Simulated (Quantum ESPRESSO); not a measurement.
# Band extrema and thermoelectric coefficients of Al3GaN4 (ordered alloy, x = 0.25, cubic ordering, run in its primitive cell, cell built by hand), part 4 of 8

Wanted: the gap, valleys, effective masses and constant-relaxation-time transport of Al3GaN4 (ordered alloy, x = 0.25, cubic ordering, run in its primitive cell, cell built by hand).

Quantum ESPRESSO 7.5; DFT PBEsol, scalar-relativistic, plane waves, GBRV ultrasoft pseudopotentials.

So far, gap on the ground-state mesh (eV): step 2 (a first look on a coarse mesh) 3.22; step 3 (relaxing cell and atoms, occupations fixed, SCF threshold …) 3.31. The relaxed cell has a = 4.409 Å (conventional setting).

The structure was built from a prototype and need not be the compound's stable phase.

**5. Band mesh and path**

A mesh of 12×12×12 points at fixed density shows where the extrema lie and feeds the interpolation.

Input file nscf.in:

```
 &control
  verbosity = 'high'
    calculation='nscf',
    prefix='x',
    outdir='./tmp',
    pseudo_dir='./pseudo',
 /
 &system
  nbnd = 38
    ibrav=0,
    nat=8,
    ntyp=3,
    ecutwfc=45.0,
    ecutrho=270.0,
    occupations='fixed',
 /
 &electrons
  diago_full_acc = .true.
  diago_thr_init = 1.0d-9
    conv_thr=1.0d-12,
    mixing_beta=0.7,
    electron_maxstep=100,
 /
ATOMIC_SPECIES
 Ga     69.7230  Ga.upf
 Al     26.9815  Al.upf
 N      14.0070  N.upf
CELL_PARAMETERS angstrom
     4.408518370    0.000000000    0.000000000
     0.000000000    4.408518370    0.000000000
     0.000000000    0.000000000    4.408518370
ATOMIC_POSITIONS crystal
 Ga     0.000000000   0.000000000   0.000000000
 Al     0.000000000   0.500000000   0.500000000
 Al     0.500000000   0.000000000   0.500000000
 Al     0.500000000   0.500000000   0.000000000
 N      0.255317350   0.255317350   0.255317350
 N      0.255317350   0.744682650   0.744682650
 N      0.744682650   0.255317350   0.744682650
 N      0.744682650   0.744682650   0.255317350
K_POINTS automatic
 12 12 12 0 0 0
```

Command:

```bash
$ OMP_NUM_THREADS=1 mpirun -n 8 pw.x -nk 8 -in nscf.in > nscf.out
```

The program printed:

```text
[banner, memory and clock lines left out]
Program PWSCF v.7.5

     Atomic positions and unit cell read from directory:
     ./tmp/x.save/

     Message from routine setup:
     using ibrav=0 with symmetry is DISCOURAGED, use correct ibrav instead

     G-vector sticks info

     bravais-lattice index     =            0
     lattice parameter (alat)  =       8.3309  a.u.
     unit-cell volume          =     578.1953 (a.u.)^3
     number of atoms/cell      =            8
     number of atomic types    =            3
     number of electrons       =        48.00
     number of Kohn-Sham states=           38
     kinetic-energy cutoff     =      45.0000  Ry
     charge density cutoff     =     270.0000  Ry
     Exchange-correlation= SLA  PW   PSX  PSC
                           (   1   4  10   8   0   0   0)

     celldm(1)=   8.330892  celldm(2)=   0.000000  celldm(3)=   0.000000
     celldm(4)=   0.000000  celldm(5)=   0.000000  celldm(6)=   0.000000

     crystal axes: (cart. coord. in units of alat)
               a(1) = (   1.000000   0.000000   0.000000 )
               a(2) = (   0.000000   1.000000   0.000000 )
               a(3) = (   0.000000   0.000000   1.000000 )

     reciprocal axes: (cart. coord. in units 2 pi/alat)
               b(1) = (  1.000000  0.000000  0.000000 )
               b(2) = (  0.000000  1.000000  0.000000 )
               b(3) = (  0.000000  0.000000  1.000000 )

     PseudoPot. # 1 for Ga read from file:
     ./pseudo/Ga.upf
     Pseudo is Ultrasoft + core correction, Zval = 19.0
     Using radial grid of  871 points,  6 beta functions with:
                l(1) =   0
                l(2) =   0
                l(3) =   1
                l(4) =   1
                l(5) =   2
                l(6) =   2
     Q(r) pseudized with  8 coefficients,  rinner =    1.250   1.250   1.250
                                                       1.250   1.250

     PseudoPot. # 2 for Al read from file:
     ./pseudo/Al.upf
     Pseudo is Ultrasoft + core correction, Zval =  3.0
     Using radial grid of  893 points,  3 beta functions with:
                l(1) =   0
                l(2) =   1
                l(3) =   2
     Q(r) pseudized with  8 coefficients,  rinner =    0.900   0.900   0.900
                                                       0.900   0.900

     PseudoPot. # 3 for N  read from file:
     ./pseudo/N.upf
     Pseudo is Ultrasoft + core correction, Zval =  5.0
     Using radial grid of  729 points,  4 beta functions with:
                l(1) =   0
                l(2) =   0
                l(3) =   1
                l(4) =   1
     Q(r) pseudized with  8 coefficients,  rinner =    0.900   0.900   0.900

     atomic species   valence    mass     pseudopotential
     Ga               19.00    69.72300     Ga( 1.00)
     Al                3.00    26.98150     Al( 1.00)
     N                 5.00    14.00700     N ( 1.00)

     24 Sym. Ops. (no inversion) found

   Cartesian axes

     site n.     atom                  positions (alat units)
         1        Ga     tau(   1) = (   0.0000000   0.0000000   0.0000000  )
         2        Al     tau(   2) = (   0.0000000   0.5000000   0.5000000  )
         3        Al     tau(   3) = (   0.5000000   0.0000000   0.5000000  )
         4        Al     tau(   4) = (   0.5000000   0.5000000   0.0000000  )
         5        N      tau(   5) = (   0.2553173   0.2553173   0.2553173  )
         6        N      tau(   6) = (   0.2553173   0.7446827   0.7446827  )
         7        N      tau(   7) = (   0.7446827   0.2553173   0.7446827  )
         8        N      tau(   8) = (   0.7446827   0.7446827   0.2553173  )

   Crystallographic axes

     site n.     atom                  positions (cryst. coord.)
         1        Ga     tau(   1) = (  0.0000000  0.0000000  0.0000000  )
         2        Al     tau(   2) = (  0.0000000  0.5000000  0.5000000  )
         3        Al     tau(   3) = (  0.5000000  0.0000000  0.5000000  )
         4        Al     tau(   4) = (  0.5000000  0.5000000  0.0000000  )
         5        N      tau(   5) = (  0.2553173  0.2553173  0.2553173  )
         6        N      tau(   6) = (  0.2553173  0.7446827  0.7446827  )
         7        N      tau(   7) = (  0.7446827  0.2553173  0.7446827  )
         8        N      tau(   8) = (  0.7446827  0.7446827  0.2553173  )

     number of k points=    84
                       cart. coord. in units 2pi/alat
        k(    1) = (   0.0000000   0.0000000   0.0000000), wk =   0.0011574
        k(    2) = (   0.0000000   0.0000000   0.0833333), wk =   0.0069444
        k(    3) = (   0.0000000   0.0000000   0.1666667), wk =   0.0069444
        k(    4) = (   0.0000000   0.0000000   0.2500000), wk =   0.0069444
        k(    5) = (   0.0000000   0.0000000   0.3333333), wk =   0.0069444
        k(    6) = (   0.0000000   0.0000000   0.4166667), wk =   0.0069444
        [...]

                       cryst. coord.
        k(    1) = (   0.0000000   0.0000000   0.0000000), wk =   0.0011574
        k(    2) = (   0.0000000   0.0000000   0.0833333), wk =   0.0069444
        k(    3) = (   0.0000000   0.0000000   0.1666667), wk =   0.0069444
        k(    4) = (   0.0000000   0.0000000   0.2500000), wk =   0.0069444
        k(    5) = (   0.0000000   0.0000000   0.3333333), wk =   0.0069444
        k(    6) = (   0.0000000   0.0000000   0.4166667), wk =   0.0069444
        [...]

     Dense  grid:    43387 G-vectors     FFT dimensions: (  45,  45,  45)

     Smooth grid:    23583 G-vectors     FFT dimensions: (  36,  36,  36)

     Dynamical RAM for                 wfc:       1.71 MB

     Dynamical RAM for     wfc (w. buffer):       1.71 MB

     Dynamical RAM for           str. fact:       1.99 MB

     Dynamical RAM for           local pot:       0.00 MB

     Dynamical RAM for          nlocal pot:       3.46 MB

     Dynamical RAM for                qrad:       3.96 MB

     Dynamical RAM for          rho,v,vnew:       4.07 MB

     Dynamical RAM for           G-vectors:       2.66 MB

     Dynamical RAM for          h,s,v(r/c):       0.26 MB

     Dynamical RAM for          <psi|beta>:       0.04 MB

     Dynamical RAM for                 psi:       3.42 MB

     Dynamical RAM for                hpsi:       3.42 MB

     Dynamical RAM for                spsi:       3.42 MB

     Dynamical RAM for      wfcinit/wfcrot:       3.45 MB

     Dynamical RAM for           addusdens:      16.30 MB

     The potential is recalculated from file :
     ./tmp/x.save/charge-density

     Starting wfcs are   40 randomized atomic wfcs

     Band Structure Calculation
     Davidson diagonalization with overlap

     Computing kpt #:     1  of    11 on this pool

     Computing kpt #:     2  of    11 on this pool

     Computing kpt #:     3  of    11 on this pool

     Computing kpt #:     4  of    11 on this pool

     Computing kpt #:     5  of    11 on this pool

     Computing kpt #:     6  of    11 on this pool

     Computing kpt #:     7  of    11 on this pool

     Computing kpt #:     8  of    11 on this pool

     Computing kpt #:     9  of    11 on this pool

     Computing kpt #:    10  of    11 on this pool

     Computing kpt #:    11  of    11 on this pool

     ethr =  1.00E-09,  avg # of iterations = 46.2

     End of band structure calculation

          k = 0.0000 0.0000 0.0000 (  2945 PWs)   bands (ev):

   -84.1644 -84.1644 -84.1644  -7.3825  -5.6031  -5.6031  -5.6031  -4.8200
    -4.8200  -3.8570  -3.8570  -3.8570   2.0155   2.8980   2.8980   5.7760
     5.7760   5.7760   5.7895   5.7895   5.7895   7.8116   7.8116   7.8116
    11.1191  11.1191  11.1191  11.2168  14.6976  16.2879  16.2879  19.5580
    19.5580  19.5580  20.7919  21.0969  21.0969  22.8440

          k = 0.0000 0.0000 0.0833 (  2941 PWs)   bands (ev):

   -84.1644 -84.1644 -84.1644  -7.3500  -5.6170  -5.6051  -5.6051  -4.8196
    -4.8188  -3.9168  -3.8497  -3.8497   2.0752   2.9309   2.9581   5.6881
     5.7015   5.7015   5.7214   5.8124   5.8124   7.6351   7.7742   7.7742
    11.1816  11.2789  11.2789  11.4400  14.8048  16.3579  16.4043  19.4281
    19.6088  19.6088  20.7348  20.9934  21.0429  22.6414

          k = 0.0000 0.0000 0.1667 (  2954 PWs)   bands (ev):

   -84.1645 -84.1644 -84.1644  -7.2538  -5.6623  -5.6105  -5.6105  -4.8186
    -4.8152  -4.0756  -3.8295  -3.8295   2.2393   3.0284   3.1372   5.4452
     5.4987   5.4987   5.5305   5.8971   5.8971   7.1982   7.6620   7.6620
    11.4418  11.7191  11.7191  11.9280  15.0927  16.5709  16.7361  19.0820
    19.7551  19.7551  20.5261  20.7394  20.8833  22.0122

          k = 0.0000 0.0000 0.2500 (  2962 PWs)   bands (ev):

   -84.1646 -84.1645 -84.1645  -7.0986  -5.7507  -5.6176  -5.6176  -4.8172
    -4.8096  -4.2819  -3.8019  -3.8019   2.4756   3.1855   3.4262   5.0987
     5.2511   5.2520   5.2520   6.0345   6.0345   6.6444   7.4830   7.4830
    11.8723  12.3451  12.3451  12.5090  15.4771  16.9216  17.2356  18.6243
    19.9755  19.9755  20.1044  20.4488  20.6227  21.1587

     [... levels at further points cut ...]
          k =-0.5000-0.5000-0.5000 (  3016 PWs)   bands (ev):

   -84.1648 -84.1648 -84.1648  -5.9587  -5.9587  -5.9587  -5.4081  -4.7818
    -4.7818  -4.1036  -4.1036  -4.1036   1.1362   1.7628   1.7628   1.7628
     7.0722   7.0722   7.0722   7.1936   7.1936   7.4156   7.4156   7.4156
    13.2440  14.6629  14.6629  14.6629  17.1553  17.3650  17.3650  17.3650
    18.4260  18.4260  18.4260  18.4770  18.4770  18.4770

     highest occupied, lowest unoccupied level (ev):     7.8147   11.1191

     XML data file, pseudopotentials, collected wavefunctions
```

Run time: 16 s. Hardware: 8 MPI ranks of Arm Neoverse V2, shared host; peak memory 0.08 GiB.

Numbers from this step:

- gap on the band mesh: 3.304 eV

[end of part 4 of 8]

[Launcher and loader lines and one remark on files are left out of these logs.]

[Logs are printed without paths, hosts, clocks, repeated set-up lines and the standing remarks that a program may print on its own settings, such as how far it seeks lower states.]

[Hosts, paths, dates, database ids (printed as entryN), source tags and the programs' standing remarks are cut or masked in the printed files.]
